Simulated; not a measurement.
## SrHfO3 (model cell, started as cubic perovskite with Hf in the octahedra): the cell at rest

Task: relax SrHfO3 (model cell, started as cubic perovskite with Hf in the octahedra) tightly.

Calculated with an electronic-structure code; DFT PBEsol, scalar-relativistic, plane waves, PAW; PAW set soft_1.

The structure was built from a prototype and need not be the compound's stable phase.

## 1. Starting point

Symmetry: Pm-3m, No. 221, cubic system. Conventional cell: a = 4.100 Å, b = 4.100 Å, c = 4.100 Å, α = 90.00°, β = 90.00°, γ = 90.00°. Nearest to Sr lie 12 O at 2.90 Å. Nearest to Hf lie 6 O at 2.05 Å. Nearest to O lie 2 Hf at 2.05 Å and 4 Sr at 2.90 Å. Farther neighbours and most contacts between anions are not listed.

## 2. Probe on a coarse mesh

First a cheap look: the gap decides the mesh and the occupations, the pressure tells how far the cell has to move.

File input.yaml:

```yaml
crystal:
  lattice:
    - [4.1, 0.0, 0.0]
    - [0.0, 4.1, 0.0]
    - [0.0, 0.0, 4.1]
  atoms:
    - { symbol: Sr, position: [0.0, 0.0, 0.0] }
    - { symbol: Hf, position: [0.5, 0.5, 0.5] }
    - { symbol: O, position: [0.5, 0.5, 0.0] }
    - { symbol: O, position: [0.5, 0.0, 0.5] }
    - { symbol: O, position: [0.0, 0.5, 0.5] }
kpoints:
  mp_grid: { grid: [4, 4, 4] }
hamiltonian:
  xc: pbesol
  pseudopotentials: { kind: paw, paw: { folder: soft_1 }, xc_functional: pbe }
scf:
  occupations: { method: gaussian, width: 0.1 }
output:
  forces: true
  stress: true
  eigenvalues: true
```

On the command line:

```sh
dft run input.yaml --threads 8 --pin off --max-ram 16384MiB --backend cpu --events-out ev --progress --plain --runs-dir out
```

Numbers of over 12 decimals in the logs are rounded to 6 here.

Output:

```text
Engine: dft, x86_64-unknown-linux-gnu
Pseudopotentials: kind: paw
Pseudopotential: Sr, paw, valence charge 10, recommended cutoff 420 eV (normal), soft_1/Sr.paw
Pseudopotential: Hf, paw, valence charge 26, recommended cutoff 420 eV (normal), soft_1/Hf.paw
Pseudopotential: O, paw, valence charge 6, recommended cutoff 420 eV (normal), soft_1/O.paw
Functional definition: PBEsol
[...]
k-point 0: bands = [... 23 lower, 9.4250, 10.2438, 10.2438, 10.2438, 14.1381, 14.1381, 14.1381, 15.0086, ... 2 higher]
  k-point 1: bands = [... 23 lower, 8.8917, 9.0584, 10.1076, 10.1076, 14.3907, 15.4647, 15.4647, 16.0317, ... 2 higher]
  k-point 2: bands = [... 23 lower, 8.3736, 8.7470, 10.0384, 10.0384, 14.7178, 16.9101, 17.0501, 17.0501, ... 2 higher]
  k-point 9: bands = [... 23 lower, 6.8641, 10.4119, 10.4119, 10.4119, 16.6312, 16.6312, 16.6312, 18.7078, ... 2 higher]
[key lines of the parts left out:]
SCF converged after 10 iterations
Free energy (F): -20782.769364 eV
Fermi energy:    12.274976 eV
P = ⅓ Tr σ = 0.8267 GPa (8.267 kbar)
```

The job ended after 1.3 s (8 threads of Intel Xeon at 2.70GHz, shared host; peak memory 0.42 GiB).

A gap read on the k-mesh alone can miss the band edges.

This step gave:

```yaml
pressure: 0.8267 GPa
gap_on_the_k_mesh: 3.726 eV
volume_per_atom: 13.78 Å³
direct_gap_on_mesh: 3.894 eV
```

The coarse mesh shows a gap of 3.73 eV and a pressure of 0.8 GPa.

## 3. Relaxation

Harmonic phonons are second derivatives at a point where the forces vanish, and they are wanted at zero stress, so atoms and cell are relaxed first.

input.yaml, the sections that differ from step 2:

```yaml
kpoints:
  mp_grid: { grid: [6, 6, 6] }
scf:
  occupations: { method: gaussian, width: 0.02 }
relax:
  adjacent_minimum: "off"
  f_tol: 0.005
  max_steps: 80
  cell: { stress_tol: 0.05 }
# crystal, hamiltonian, output: as in step 2
```

Output:

```text
[...]
Crystal: 5 atoms, lattice volume = 68.921 Å³
Basis set: ecut = 420 eV, 1357 PW (Γ), exchange–correlation on 60×60×60 points (8 copies of the dense FFT grid, shifted against one another)
Bands: 33, of which v1, the nominal top of the filled ones, is band 27 counted from 1 (26 counted from 0)
Symmetry: 48 space group operations
[...]
k-points: 20 of 216
[...]
SCF iter   1: F=—  HF=-20784.009498 eV  |F-HF|=—  |Δ(HF+E_count)|=         —  Δρ=9.13e-2  dr2=4.68e0  ethr=3.10e-3  ⟨swp⟩=8.2  Hψ=3091  notcnv=0
[...]
SCF iter  10: F=-20782.779307 eV  HF=-20782.779307 eV  |F-HF|=6.18e-11  |Δ(HF+E_count)|=   2.07e-9  Δρ=1.62e-6  dr2=1.32e-9  ethr=1.85e-10  ⟨swp⟩=12.2  Hψ=3255  notcnv=0
SCF 1 converged in 10 iterations: F = -20782.779307 eV  dr2 = 1.32e-9
[...]
relax step   1: F+E_penalty+E_count = -20782.77930675 eV  Δ(F+E_penalty+E_count) = +0.000e0 eV  max|allowed force component| = 2.219e-29 eV/Å  Δτ_max = 0.0000 Å  P = +0.789 GPa  Ω = 68.921 Å³  (10 SCF iters, dr2 threshold 1.00e-7 eV, accepted)
Crystal: 5 atoms, lattice volume = 69.340 Å³
[...]
iter 1 solved again at ethr=7.68e-7 eV; its pass at ethr=3.10e-3 eV (dr2=4.15e-4 eV) is discarded
[...]
SCF iter   6: F=-20782.779015 eV  HF=-20782.779015 eV  |F-HF|=6.61e-9  |Δ(HF+E_count)|=   1.18e-7  Δρ=4.05e-6  dr2=8.57e-9  ethr=3.84e-10  ⟨swp⟩=5.0  Hψ=2534  notcnv=0
SCF 2 converged in 6 iterations: F = -20782.779015 eV  dr2 = 8.57e-9
relax step   2: F+E_penalty+E_count = -20782.77901523 eV  Δ(F+E_penalty+E_count) = +2.915e-4 eV  max|allowed force component| = 8.982e-29 eV/Å  Δτ_max = 0.0000 Å  P = -0.281 GPa  Ω = 69.340 Å³  energy of the carried Pulay correction = -9.477e-4 eV  (6 SCF iters, dr2 threshold 5.00e-7 eV, accepted)
Crystal: 5 atoms, lattice volume = 69.229 Å³
[...]
SCF iter   4: F=-20782.779363 eV  HF=-20782.779363 eV  |F-HF|=2.12e-8  |Δ(HF+E_count)|=   3.13e-7  Δρ=9.27e-6  dr2=5.09e-8  ethr=3.66e-10  ⟨swp⟩=6.5  Hψ=3137  notcnv=0
SCF 3 converged in 4 iterations: F = -20782.779363 eV  dr2 = 5.09e-8
relax step   3: F+E_penalty+E_count = -20782.77936284 eV  Δ(F+E_penalty+E_count) = -3.476e-4 eV  max|allowed force component| = 1.003e-29 eV/Å  Δτ_max = 0.0000 Å  P = -0.003 GPa  Ω = 69.229 Å³  energy of the carried Pulay correction = -6.980e-4 eV  (4 SCF iters, dr2 threshold 1.98e-7 eV, accepted)
[...]
SCF iter   1: F=—  HF=-20782.780231 eV  |F-HF|=—  |Δ(HF+E_count)|=         —  Δρ=3.77e-5  dr2=2.02e-7  ethr=4.57e-6  ⟨swp⟩=3.1  Hψ=4777  notcnv=0
eigensolver tolerance schedule: the retry pair's looser diagonalisation over-reported the residual by 12206.66 of it (diagonalisation noise at an unbounded share of the residual, at the tolerance the schedule requests for it); recorded, not acted on — ethr = c·dr2/N_el stays at c = 1.0e-1
[...]
SCF iter   2: F=—  HF=-20782.780256 eV  |F-HF|=—  |Δ(HF+E_count)|=   2.52e-5  Δρ=1.84e-5  dr2=6.45e-8  ethr=3.74e-10  ⟨swp⟩=3.9  Hψ=1951  notcnv=0
[...]
SCF iter   7: F=-20782.780256 eV  HF=-20782.780256 eV  |F-HF|=0.00e0  |Δ(HF+E_count)|=  1.46e-11  Δρ=7.39e-8  dr2=4.32e-12  ethr=1.00e-12  ⟨swp⟩=5.0  Hψ=2340  notcnv=0
SCF 4 converged in 7 iterations: F = -20782.780256 eV  dr2 = 4.32e-12
relax step   4: F+E_penalty+E_count = -20782.78025579 eV  Δ(F+E_penalty+E_count) = -8.929e-4 eV  max|allowed force component| = 3.506e-29 eV/Å  Δτ_max = 0.0000 Å  P = +0.019 GPa  Ω = 69.229 Å³  stress off target by 1.90e-2 GPa  SCF on the basis re-selected at this cell (its energy is not comparable with the rows above)  (7 SCF iters)
basis re-selected at this cell: Δ(F+E_penalty+E_count) = -8.929e-4 eV, ΔP = +0.022 GPa vs the last step (what re-selecting the basis moved, of the pressure what is left beyond the Pulay correction that the steps carried, after the strain that the cell walked since its last selection, with what the two solves' SCF thresholds leave and, on support functions, any second-order correction that the steps lacked; it is no m [...]
SCF converged after 7 iterations
Free energy (F): -20782.780256 eV
[...]
Internal energy: -20782.780256 eV  (E = F + TS)
E sigma→0 (E₀):  -20782.780256 eV
Fermi energy:    12.208867 eV
[...]
--- Stress (GPa, compression-positive) ---
        0.018970      -0.000000       0.000000
       -0.000000       0.018970       0.000000
        0.000000       0.000000       0.018970
  P = ⅓ Tr σ = 0.0190 GPa (0.190 kbar)
--- Band table (eV; the first three rows and the last of 20) ---
  k-point 0: bands = [... 23 lower, 9.3659, 10.1710, 10.1710, 10.1710, 14.0708, 14.0708, 14.0708, 14.9126, ... 2 higher]
  k-point 1: bands = [... 23 lower, 9.1758, 9.3489, 10.0870, 10.0870, 14.1897, 14.7306, 14.7306, 15.4863, ... 2 higher]
  k-point 2: bands = [... 23 lower, 8.5934, 8.8421, 9.9963, 9.9963, 14.4714, 16.0938, 16.0938, 16.3689, ... 2 higher]
  k-point 19: bands = [... 23 lower, 6.8142, 10.3469, 10.3469, 10.3469, 16.5519, 16.5519, 16.5519, 18.6075, ... 2 higher]
--- Relaxed structure (3 steps of the walk, 3 accepted, 1 SCFs on fresh bases) ---
  F+E_penalty+E_count = -20782.78025579 eV   max|allowed force component| = 3.506e-29 eV/Å   (the final SCF, on the basis selected at the relaxed cell)
  cell:  # Å, volume = 69.2293 Å³
    - [4.106103, 0, 0]
    - [0, 4.106103, 0]
    - [0, 0, 4.106103]
  atoms:
    - { symbol: Sr, position: [0, 0, 0] }
    - { symbol: Hf, position: [0.5, 0.5, 0.5] }
    - { symbol: O, position: [0.5, 0.5, 0] }
    - { symbol: O, position: [0.5, 0, 0.5] }
    - { symbol: O, position: [0, 0.5, 0.5] }
```

The job ended after 4.7 s (8 threads; peak memory 0.48 GiB).

Step by step:

```csv
step,energy less that of the first step (eV),largest force component (eV/Å),pressure (GPa),volume (Å³)
1,0.0000,0.0000,0.79,68.92
2,0.0003,0.0000,-0.28,69.34
3,-0.0001,0.0000,0.00,69.23
4*,-0.0009,0.0000,0.02,69.23
```

Relaxation steps marked * repeat the geometry before them on a plane-wave basis chosen anew for their cell, so energy and pressure can jump there.

The run keeps the 48 symmetry operations that it works with, so distortions that break them were not tested.

```csv
"conventional cell, symmetrised",before,after,change
a (Å),4.100,4.106,+0.1 %
b (Å),4.100,4.106,+0.1 %
c (Å),4.100,4.106,+0.1 %
volume (Å³/atom),13.78,13.85,+0.4 %
```

The relaxed structure:

```cif
data_structure
_symmetry_space_group_name_H-M 'P 1'
_symmetry_Int_Tables_number 1
_cell_length_a 4.1061
_cell_length_b 4.1061
_cell_length_c 4.1061
_cell_angle_alpha 90.000
_cell_angle_beta 90.000
_cell_angle_gamma 90.000
_cell_volume 69.23
loop_
_atom_site_label
_atom_site_type_symbol
_atom_site_fract_x
_atom_site_fract_y
_atom_site_fract_z
_atom_site_occupancy
Sr1 Sr 0.00000 0.00000 0.00000 1
Hf2 Hf 0.50000 0.50000 0.50000 1
O3 O 0.50000 0.50000 0.00000 1
O4 O 0.50000 0.00000 0.50000 1
O5 O 0.00000 0.50000 0.50000 1
```

Numbers from this step:

| Item | Value |
| --- | --- |
| pressure | 0.01897 GPa |
| gap on the k-mesh | 3.724 eV |
| volume per atom | 13.85 Å³ |
| direct gap on mesh | 3.900 eV |

In this step the volume went from 13.78 to 13.85 Å³/atom.

## 4. Tight relaxation

Phonons need a cell at rest on their own settings, so the relaxation is repeated with tight tolerances on forces and stress, using the mesh and the filling of the phonon run that follows.

input.yaml, the sections that differ from step 3:

```yaml
crystal:
  lattice:
    - [4.1061034607, 0.0, 0.0]
    - [0.0, 4.1061034607, 0.0]
    - [0.0, 0.0, 4.1061034607]
  atoms:
    - { symbol: Sr, position: [0.0, 0.0, 0.0] }
    - { symbol: Hf, position: [0.5, 0.5, 0.5] }
    - { symbol: O, position: [0.5, 0.5, 0.0] }
    - { symbol: O, position: [0.5, 0.0, 0.5] }
    - { symbol: O, position: [0.0, 0.5, 0.5] }
kpoints:
  mp_grid: { grid: [8, 8, 8] }
scf:
  occupations: { method: fixed }
relax:
  adjacent_minimum: "off"
  f_tol: 0.001
  max_steps: 60
  cell: { stress_tol: 0.01 }
# hamiltonian, output: as in step 3
```

Output:

```text
[...]
Crystal: 5 atoms, lattice volume = 69.229 Å³
Basis set: ecut = 420 eV, 1357 PW (Γ), exchange–correlation on 60×60×60 points (8 copies of the dense FFT grid, shifted against one another)
Bands: 33, of which v1, the nominal top of the filled ones, is band 27 counted from 1 (26 counted from 0)
[... 1 set-up line as in the run before ...]
[...]
k-points: 35 of 512
[...]
--- Relaxed structure (2 steps of the walk, 2 accepted, 1 SCFs on fresh bases) ---
[...]
cell:  # Å, volume = 69.2384 Å³
    - [4.106284, 0.0, 0.0]
    - [0.0, 4.106284, 0]
    - [0.0, 0, 4.106284]
  atoms:
    - { symbol: Sr, position: [0, 0, 0] }
    - { symbol: Hf, position: [0.5, 0.5, 0.5] }
    - { symbol: O, position: [0.5, 0.5, 0] }
    - { symbol: O, position: [0.5, 0, 0.5] }
    - { symbol: O, position: [0, 0.5, 0.5] }
[key lines of the parts left out:]
SCF converged after 10 iterations
Free energy (F): -20782.780491 eV
Fermi energy:    10.345010 eV
P = ⅓ Tr σ = -0.0057 GPa (-0.057 kbar)
```

Wall time 4.8 s (8 threads); peak memory 0.52 GiB; 24 s of CPU time.

Little changed from the start: no atom moved by 0.005 Å and no cell edge by 0.1 %.

This step gave:

```yaml
pressure: -0.005673 GPa
```

The forces vanish by symmetry and the pressure is -0.006 GPa, within the tolerances set. The cell now holds 13.85 Å³/atom.

## 5. What came out

```json
{"space group after relaxation (within 0.01 Å)": "Pm-3m", "lattice constant a": "4.106 Å", "lattice constant b": "4.106 Å", "lattice constant c": "4.106 Å", "volume per atom": "13.8 Å³", "gap on the k-mesh": "3.72 eV"}
```

What this shows: The forces vanish by symmetry and the pressure is -0.006 GPa, within the tolerances set. The cell now holds 13.85 Å³/atom. The relaxation keeps the symmetry of its start, so it says nothing on stability against lower symmetry. Spin-orbit coupling is left out, which can matter for the heavy elements here. The PAW files were made for PBE and serve the other functionals too. The starting cell was built on a prototype and not taken from a measurement, so the phase need not exist.

[Logs are printed without paths, hosts, clocks, repeated set-up lines and the standing remarks that a program may print on its own settings, such as how far it seeks lower states.]

[Hosts, paths, dates, database ids (printed as entryN), source tags and the programs' standing remarks are cut or masked in the printed files.]
